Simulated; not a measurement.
# KSrCl3 (model cell, started as cubic perovskite with Sr in the octahedra): phonon inputs changed, part 2 of 2

Which inputs matter for the phonons of KSrCl3 (model cell, started as cubic perovskite with Sr in the octahedra), and which break the run?

DFT PBEsol, scalar-relativistic, plane waves, PAW; PAW set soft_1.

So far, highest frequency on the path or at a solved wavevector (cm⁻¹): step 3 (the dispersion) 288.

The structure was built from a prototype and need not be the compound's stable phase.

## (4) Test: SCF threshold 0.001 eV

The change under test: SCF threshold 0.001 eV. Left out, the threshold of a response run is 1e-10 eV or tighter, since second derivatives need a tighter ground state than energies do; the typed value is looser. Against the base run the input also has its own field response in place of the typed tensors and a cap on SCF iterations.

The input, input.yaml:

```yaml
crystal:
  lattice:
    - [5.5845481721, 0.0, 0.0]
    - [0.0, 5.5845481721, 0.0]
    - [0.0, 0.0, 5.5845481721]
  atoms:
    - { symbol: K, position: [0.0, 0.0, 0.0] }
    - { symbol: Sr, position: [0.5, 0.5, 0.5] }
    - { symbol: Cl, position: [0.5, 0.5, 0.0] }
    - { symbol: Cl, position: [0.5, 0.0, 0.5] }
    - { symbol: Cl, position: [0.0, 0.5, 0.5] }
kpoints:
  mp_grid: { grid: [4, 4, 4] }
hamiltonian:
  xc: pbesol
  pseudopotentials: { kind: paw, paw: { folder: soft_1 }, xc_functional: pbe }
scf:
  occupations: { method: fixed }
  max_iter: 80
  convergence: { dr2_threshold: 0.001 }
output:
  eigenvalues: true
phonons:
  method: dfpt
  dielectric: true
  rigid_motions: translations
  qmesh: [2, 2, 2]
  temperatures: { t_max: 1000, t_step: 50 }
  qpath:
    path:
      - [[0.0, 0.0, 0.0], [0.0, 0.5, 0.0], [0.5, 0.5, 0.0], [0.0, 0.0, 0.0], [0.5, 0.5, 0.5], [0.0, 0.5, 0.0]]
      - [[0.5, 0.5, 0.5], [0.5, 0.5, 0.0]]
    npoints: 10
```

Started as:

```console
$ dft run input.yaml --threads 4 --pin off --max-ram 16384MiB --backend cpu --events-out ev --progress --plain --runs-dir out
```

Numbers of over 12 decimals in the logs are rounded to 6 here.

The program printed:

```text
[...]
Crystal: 5 atoms, lattice volume = 174.166 Å³
Basis set: ecut = 420 eV, 3407 PW (Γ), exchange–correlation on 80×80×80 points (8 copies of the dense FFT grid, shifted against one another)
Bands: 25, of which v1, the nominal top of the filled ones, is band 20 counted from 1 (19 counted from 0)
Symmetry: 48 space group operations
k-points: 30 of 64 (irreducible under 2 space group operations, time reversal used)
[...]
SCF iter   1: F=—  HF=-8203.793619 eV  |F-HF|=—  |Δ(HF+E_count)|=         —  Δρ=4.09e-2  dr2=5.36e0  ethr=3.10e-3  ⟨swp⟩=7.5  Hψ=4189  notcnv=0  defer=72
[...]
SCF iter   7: F=-8201.583227 eV  HF=-8201.583226 eV  |F-HF|=1.49e-6  |Δ(HF+E_count)|=   2.35e-5  Δρ=1.69e-5  dr2=1.45e-6  ethr=2.73e-8  ⟨swp⟩=24.5  Hψ=9412  notcnv=0
SCF 1 converged in 7 iterations: F = -8201.583227 eV  dr2 = 1.45e-6
[...]
Bands: 21, of which v1, the nominal top of the filled ones, is band 20 counted from 1 (19 counted from 0)
k-points: 4 of 64
[...]
Eigensolver: Dense (4 Hₖ)
SCF iter   1: F=—  HF=-8201.575151 eV  |F-HF|=—  |Δ(HF+E_count)|=         —  Δρ=8.72e-5  dr2=4.14e-6  ethr=1.00e-1
[...]
SCF iter   3: F=-8201.575157 eV  HF=-8201.575157 eV  |F-HF|=4.80e-8  |Δ(HF+E_count)|=   2.38e-6  Δρ=4.37e-6  dr2=4.97e-8  ethr=3.80e-9
SCF 1 converged in 3 iterations: F = -8201.575157 eV  dr2 = 4.97e-8
[...]
SCF converged after 7 iterations
Free energy (F): -8201.583227 eV
[...]
Internal energy: -8201.583227 eV  (E = F + TS)
E sigma→0 (E₀):  -8201.583227 eV
Fermi energy:    0.786875 eV
[...]
--- Band table (eV; the first three rows and the last of 30) ---
  k-point 0: bands = [... 16 lower, 0.3461, 0.5735, 0.5735, 0.5735, 5.2471, 6.7536, 6.7536, 6.7536, ... 1 higher]
  k-point 1: bands = [... 16 lower, 0.2403, 0.2923, 0.5267, 0.5267, 5.8081, 6.8603, 7.2697, 7.2697, ... 1 higher]
  k-point 2: bands = [... 16 lower, 0.0626, 0.2403, 0.5028, 0.5028, 6.8997, 6.9868, 7.1328, 7.9910, ... 1 higher]
  k-point 29: bands = [... 16 lower, -0.5883, 0.7869, 0.7869, 0.7869, 6.8591, 8.0477, 8.0477, 8.0477, ... 1 higher]
[...]
ASR residual: 1.228e-2 → 0.000e0 eV/Å²; symmetrization residual: 1.598e-6 eV/Å²
  ASR residual per site (eV/Å²): 1.26e-3 6.86e-3 1.23e-2 1.23e-2 1.23e-2
[...]
ε∞ (high-frequency dielectric tensor):
        2.457683     0.000000     0.000000
        0.000000     2.457683     0.000000
        0.000000     0.000000     2.457683
[...]
Born effective charges Z* (e; rows j = field, columns β = displacement):
    site 0:
         1.27097    0.00000    0.00000
         0.00000    1.27097    0.00000
         0.00000    0.00000    1.27097
    site 1:
         2.38240   -0.00000    0.00000
         0.00000    2.38240    0.00000
         0.00000    0.00000    2.38240
    site 2:
        -0.86649    0.00000    0.00000
        -0.00000   -0.86649    0.00000
         0.00000    0.00000   -1.92039
    site 3:
        -0.86649    0.00000    0.00000
         0.00000   -1.92039    0.00000
         0.00000    0.00000   -0.86649
    site 4:
        -1.92039   -0.00000    0.00000
        -0.00000   -0.86649    0.00000
        -0.00000    0.00000   -0.86649
  Z* charge neutrality: 1.585e-2 e pre-enforcement
[...]
optical modes at Γ without the LO–TO term, one row a degenerate level:
      ω (cm⁻¹)  modes    IR ((D/Å)²/amu)
        -65.75      3             6.0067
        -33.50      3             0.0000
         76.01      3             0.8908
        250.13      3            10.5774
  optical modes at Γ + LO–TO along q̂ = [1.0000, 0.0000, 0.0000]:
      ω (cm⁻¹)  modes    IR ((D/Å)²/amu)
        -65.75      2             4.0045
        -33.50      3             0.0000
         41.39      1             0.5452
         76.01      2             0.5939
         92.12      1             0.7479
        250.13      2             7.0516
        287.82      1             4.5319
  optical modes at Γ + LO–TO along q̂ = [0.0000, 1.0000, 0.0000]:
      ω (cm⁻¹)  modes    IR ((D/Å)²/amu)
        -65.75      2             4.0045
        -33.50      3             0.0000
         41.39      1             0.5452
         76.01      2             0.5939
         92.12      1             0.7479
        250.13      2             7.0516
        287.82      1             4.5319
  optical modes at Γ + LO–TO along q̂ = [0.0000, 0.0000, 1.0000]:
      ω (cm⁻¹)  modes    IR ((D/Å)²/amu)
        -65.75      2             4.0045
        -33.50      3             0.0000
         41.39      1             0.5452
         76.01      2             0.5939
         92.12      1             0.7479
        250.13      2             7.0516
        287.82      1             4.5319
--- Phonons (arbitrary-q DFPT): 4 irreducible q on the 2×2×2 mesh ---
[...]
interpolated dispersion: 63 rows × 15 modes
[...]
```

Wall time 1.7 min (4 threads of Arm Neoverse V1, shared host); peak memory 0.9 GiB; 6.4 min of CPU time.

Numbers from this step:

```yaml
gap_on_the_k_mesh: 4.460 eV
sum_rule_residual_before_enforcement: 0.01228 eV/Å²
miss_of_the_charge_sum_rule: 0.01585 e
estimated_error_of_the_dielectric_tensor: 0.005995
estimated_error_of_the_born_charges: 0.02755 e
lowest_frequency_on_the_path: -67.18 cm⁻¹
highest_optical_mode_at_the_zone_centre_no_lo_to_term: 250.1 cm⁻¹
lowest_optical_zone_centre_mode: -65.75 cm⁻¹
lowest_mode_on_the_q_mesh_acoustic_modes_at_gamma_apart: -66.72 cm⁻¹
```

Frequencies (cm⁻¹) solved at each irreducible wavevector; negative means imaginary. Frequencies by wavevector, by row:

| q in reciprocal lattice units | star | mode 1 | mode 2 | mode 3 | mode 4 | mode 13 | mode 14 | mode 15 |
| --- | --- | --- | --- | --- | --- | --- | --- | --- |
| 0 0 0 | 1 | -65.8 | -65.8 | -65.8 | -33.5 | 250.1 | 250.1 | 250.1 |
| 0 0 -0.5 | 3 | -59 | -59 | -32 | -32 | 249.9 | 249.9 | 259.4 |
| 0 -0.5 -0.5 | 3 | -66.4 | -64.5 | -64.5 | -42.7 | 229.4 | 249.6 | 266 |
| -0.5 -0.5 -0.5 | 1 | -66.7 | -66.7 | -66.7 | -62.7 | 229.2 | 229.2 | 271.8 |

Without the LO-TO term. Patterns of degenerate modes are one choice out of their space. Modes at Γ, with each element's share of the kinetic energy (negative means imaginary):

| mode | frequency (cm⁻¹) | symmetry | K % | Sr % | Cl % |
| --- | --- | --- | --- | --- | --- |
| 1 | -65.8 | T1u | 68 | 0 | 32 |
| 2 | -65.8 | T1u | 68 | 0 | 32 |
| 3 | -65.8 | T1u | 68 | 0 | 32 |
| 4 | -33.5 | T2u | 0 | 0 | 100 |
| 5 | -33.5 | T2u | 0 | 0 | 100 |
| 6 | -33.5 | T2u | 0 | 0 | 100 |
| 7 | 0.0 | acoustic | 17 | 38 | 46 |
| 8 | 0.0 | acoustic | 17 | 38 | 46 |
| 9 | 0.0 | acoustic | 17 | 38 | 46 |
| 10 | 76.0 | T1u | 15 | 39 | 45 |
| 11 | 76.0 | T1u | 15 | 39 | 45 |
| 12 | 76.0 | T1u | 15 | 39 | 45 |
| 13 | 250.1 | T1u | 0 | 23 | 77 |
| 14 | 250.1 | T1u | 0 | 23 | 77 |
| 15 | 250.1 | T1u | 0 | 23 | 77 |

With SCF threshold 0.001 eV the modes on the same q mesh, paired by rank, move by up to 0.1 cm⁻¹. The program converged the ground state far past the typed threshold, as a response run does, so the frequencies hardly move; the sum-rule residuals can still show it.

## (5) Test: shifted k mesh

The change under test: shifted k mesh. A shifted mesh samples other points and can lower the symmetry. Against the base run the input also has its own field response in place of the typed tensors.

input.yaml: that of step 4 with these lines changed.

```diff
@@ -12,3 +12,3 @@
 kpoints:
-  mp_grid: { grid: [4, 4, 4] }
+  mp_grid: { grid: [4, 4, 4], shift: [0.5, 0.5, 0.5] }
 hamiltonian:
@@ -18,4 +18,2 @@
   occupations: { method: fixed }
-  max_iter: 80
-  convergence: { dr2_threshold: 0.001 }
 output:
```

The program printed:

```text
[...]
Crystal: 5 atoms, lattice volume = 174.166 Å³
Basis set: ecut = 420 eV, 3407 PW (Γ), exchange–correlation on 80×80×80 points (8 copies of the dense FFT grid, shifted against one another)
Bands: 25, of which v1, the nominal top of the filled ones, is band 20 counted from 1 (19 counted from 0)
Symmetry: 48 space group operations
k-points: 16 of 64 (irreducible under 2 space group operations, time reversal used)
[...]
SCF iter   1: F=—  HF=-8203.796519 eV  |F-HF|=—  |Δ(HF+E_count)|=         —  Δρ=4.10e-2  dr2=5.37e0  ethr=3.10e-3  ⟨swp⟩=7.6  Hψ=2190  notcnv=0  defer=30
[...]
SCF iter  10: F=-8201.584283 eV  HF=-8201.584283 eV  |F-HF|=1.82e-11  |Δ(HF+E_count)|=   1.16e-9  Δρ=8.89e-8  dr2=9.22e-12  ethr=1.00e-12  ⟨swp⟩=21.2  Hψ=3922  notcnv=0
SCF 1 converged in 10 iterations: F = -8201.584283 eV  dr2 = 9.22e-12
[...]
Bands: 21, of which v1, the nominal top of the filled ones, is band 20 counted from 1 (19 counted from 0)
k-points: 4 of 64
[...]
Eigensolver: Dense (4 Hₖ)
SCF iter   1: F=—  HF=-8201.570512 eV  |F-HF|=—  |Δ(HF+E_count)|=         —  Δρ=1.43e-4  dr2=6.20e-6  ethr=1.00e-1
[...]
SCF iter   3: F=-8201.570516 eV  HF=-8201.570516 eV  |F-HF|=2.16e-9  |Δ(HF+E_count)|=   1.22e-6  Δρ=6.01e-6  dr2=2.21e-8  ethr=3.87e-9
SCF 1 converged in 3 iterations: F = -8201.570516 eV  dr2 = 2.21e-8
[...]
SCF converged after 10 iterations
Free energy (F): -8201.584283 eV
[...]
Internal energy: -8201.584283 eV  (E = F + TS)
E sigma→0 (E₀):  -8201.584283 eV
Fermi energy:    0.717017 eV
[...]
--- Band table (eV; the first three rows and the last of 16) ---
  k-point 0: bands = [... 16 lower, 0.2673, 0.4059, 0.4824, 0.4824, 5.6797, 7.0423, 7.0543, 7.0543, ... 1 higher]
  k-point 1: bands = [... 16 lower, 0.2473, 0.3363, 0.4335, 0.4641, 6.5664, 7.2007, 7.7945, 7.7992, ... 1 higher]
  k-point 2: bands = [... 16 lower, 0.2473, 0.3363, 0.4335, 0.4641, 6.5664, 7.2007, 7.7945, 7.7992, ... 1 higher]
  k-point 15: bands = [... 16 lower, 0.0173, 0.3628, 0.3816, 0.6941, 7.1550, 7.8146, 7.8885, 8.2805, ... 1 higher]
[...]
ASR residual: 3.662e-4 → 0.000e0 eV/Å²; symmetrization residual: 6.041e-6 eV/Å²
  ASR residual per site (eV/Å²): 3.51e-6 3.66e-4 8.94e-5 8.94e-5 8.94e-5
[...]
ε∞ (high-frequency dielectric tensor):
        2.457812     0.000000     0.000000
        0.000000     2.457812     0.000000
        0.000000     0.000000     2.457812
[...]
Born effective charges Z* (e; rows j = field, columns β = displacement):
    site 0:
         1.27108    0.00000    0.00000
        -0.00000    1.27108    0.00000
         0.00000    0.00000    1.27108
    site 1:
         2.38208    0.00000    0.00000
         0.00000    2.38208    0.00000
         0.00000    0.00000    2.38208
    site 2:
        -0.86623    0.00000    0.00000
        -0.00000   -0.86623    0.00000
        -0.00000    0.00000   -1.92070
    site 3:
        -0.86623    0.00000   -0.00000
         0.00000   -1.92070    0.00000
         0.00000    0.00000   -0.86623
    site 4:
        -1.92070   -0.00000   -0.00000
        -0.00000   -0.86623    0.00000
         0.00000    0.00000   -0.86623
  Z* charge neutrality: 1.526e-2 e pre-enforcement
[...]
optical modes at Γ without the LO–TO term, one row a degenerate level:
      ω (cm⁻¹)  modes    IR ((D/Å)²/amu)
        -65.68      3             5.9907
        -32.92      3             0.0000
         76.36      3             0.8977
        250.18      3            10.5864
  optical modes at Γ + LO–TO along q̂ = [1.0000, 0.0000, 0.0000]:
      ω (cm⁻¹)  modes    IR ((D/Å)²/amu)
        -65.68      2             3.9938
        -32.92      3             0.0000
         41.39      1             0.5474
         76.36      2             0.5985
         92.39      1             0.7436
        250.18      2             7.0576
        287.89      1             4.5339
  optical modes at Γ + LO–TO along q̂ = [0.0000, 1.0000, 0.0000]:
      ω (cm⁻¹)  modes    IR ((D/Å)²/amu)
        -65.68      2             3.9938
        -32.92      3             0.0000
         41.39      1             0.5474
         76.36      2             0.5985
         92.39      1             0.7436
        250.18      2             7.0576
        287.89      1             4.5339
  optical modes at Γ + LO–TO along q̂ = [0.0000, 0.0000, 1.0000]:
      ω (cm⁻¹)  modes    IR ((D/Å)²/amu)
        -65.68      2             3.9938
        -32.92      3             0.0000
         41.39      1             0.5474
         76.36      2             0.5985
         92.39      1             0.7436
        250.18      2             7.0576
        287.89      1             4.5339
--- Phonons (arbitrary-q DFPT): 4 irreducible q on the 2×2×2 mesh ---
[...]
interpolated dispersion: 63 rows × 15 modes
[...]
```

Wall time 47 s (4 threads); peak memory 0.71 GiB; 2.9 min of CPU time.

This step gave:

```yaml
gap_on_the_k_mesh: 4.963 eV
sum_rule_residual_before_enforcement: 3.66e-4 eV/Å²
miss_of_the_charge_sum_rule: 0.01526 e
estimated_error_of_the_dielectric_tensor: 0.005983
estimated_error_of_the_born_charges: 0.01831 e
lowest_frequency_on_the_path: -67.09 cm⁻¹
highest_frequency_on_the_path_or_at_a_solved_wavevector: 287.9 cm⁻¹
highest_optical_mode_at_the_zone_centre_no_lo_to_term: 250.2 cm⁻¹
lowest_optical_zone_centre_mode: -65.68 cm⁻¹
top_of_the_zone_centre_spectrum_with_the_field: 287.9 cm⁻¹
lowest_mode_on_the_q_mesh_acoustic_modes_at_gamma_apart: -66.66 cm⁻¹
```

Frequencies (cm⁻¹) solved at each irreducible wavevector; negative means imaginary. Frequencies by wavevector, by row:

| q in reciprocal lattice units | star | mode 1 | mode 2 | mode 3 | mode 4 | mode 13 | mode 14 | mode 15 |
| --- | --- | --- | --- | --- | --- | --- | --- | --- |
| 0 0 0 | 1 | -65.7 | -65.7 | -65.7 | -32.9 | 250.2 | 250.2 | 250.2 |
| 0 0 -0.5 | 3 | -59 | -59 | -31.7 | -31.7 | 249.9 | 249.9 | 259.3 |
| 0 -0.5 -0.5 | 3 | -66.3 | -64.4 | -64.4 | -42.7 | 229.4 | 249.7 | 265.9 |
| -0.5 -0.5 -0.5 | 1 | -66.7 | -66.7 | -66.7 | -62.7 | 229.2 | 229.2 | 271.8 |

Without the LO-TO term. Patterns of degenerate modes are one choice out of their space. Modes at Γ, with each element's share of the kinetic energy (negative means imaginary):

| mode | frequency (cm⁻¹) | symmetry | K % | Sr % | Cl % |
| --- | --- | --- | --- | --- | --- |
| 1 | -65.7 | T1u | 68 | 0 | 32 |
| 2 | -65.7 | T1u | 68 | 0 | 32 |
| 3 | -65.7 | T1u | 68 | 0 | 32 |
| 4 | -32.9 | T2u | 0 | 0 | 100 |
| 5 | -32.9 | T2u | 0 | 0 | 100 |
| 6 | -32.9 | T2u | 0 | 0 | 100 |
| 7 | 0.0 | acoustic | 17 | 38 | 46 |
| 8 | 0.0 | acoustic | 17 | 38 | 46 |
| 9 | 0.0 | acoustic | 17 | 38 | 46 |
| 10 | 76.4 | T1u | 15 | 39 | 46 |
| 11 | 76.4 | T1u | 15 | 39 | 46 |
| 12 | 76.4 | T1u | 15 | 39 | 46 |
| 13 | 250.2 | T1u | 0 | 23 | 77 |
| 14 | 250.2 | T1u | 0 | 23 | 77 |
| 15 | 250.2 | T1u | 0 | 23 | 77 |

With shifted k mesh the modes on the same q mesh, paired by rank, move by up to 1.0 cm⁻¹.

## (6) Results

```yaml
highest_optical_mode_at_the_zone_centre_no_lo_to_term_base: 250 cm⁻¹
lowest_optical_zone_centre_mode_base: -65.8 cm⁻¹
highest_optical_mode_at_the_zone_centre_no_lo_to_term_scf_threshold_0p001_ev: 250 cm⁻¹
lowest_optical_zone_centre_mode_scf_threshold_0p001_ev: -65.8 cm⁻¹
highest_optical_mode_at_the_zone_centre_no_lo_to_term_shifted_k_mesh: 250 cm⁻¹
lowest_optical_zone_centre_mode_shifted_k_mesh: -65.7 cm⁻¹
```

What this shows: With SCF threshold 0.001 eV the modes on the same q mesh, paired by rank, move by up to 0.1 cm⁻¹. The program converged the ground state far past the typed threshold, as a response run does, so the frequencies hardly move; the sum-rule residuals can still show it. With shifted k mesh the modes on the same q mesh, paired by rank, move by up to 1.0 cm⁻¹. The base run itself has imaginary modes: it ran to its end, but the structure is not a minimum. The PAW files were made for PBE and serve the other functionals too. The starting cell was built on a prototype and not taken from a measurement, so the phase need not exist. These are harmonic frequencies at zero temperature: anharmonic shifts, linewidths and thermal expansion are left out.

[Logs are printed without paths, hosts, clocks, repeated set-up lines and the standing remarks that a program may print on its own settings, such as how far it seeks lower states.]

[Hosts, paths, dates, database ids (printed as entryN), source tags and the programs' standing remarks are cut or masked in the printed files.]
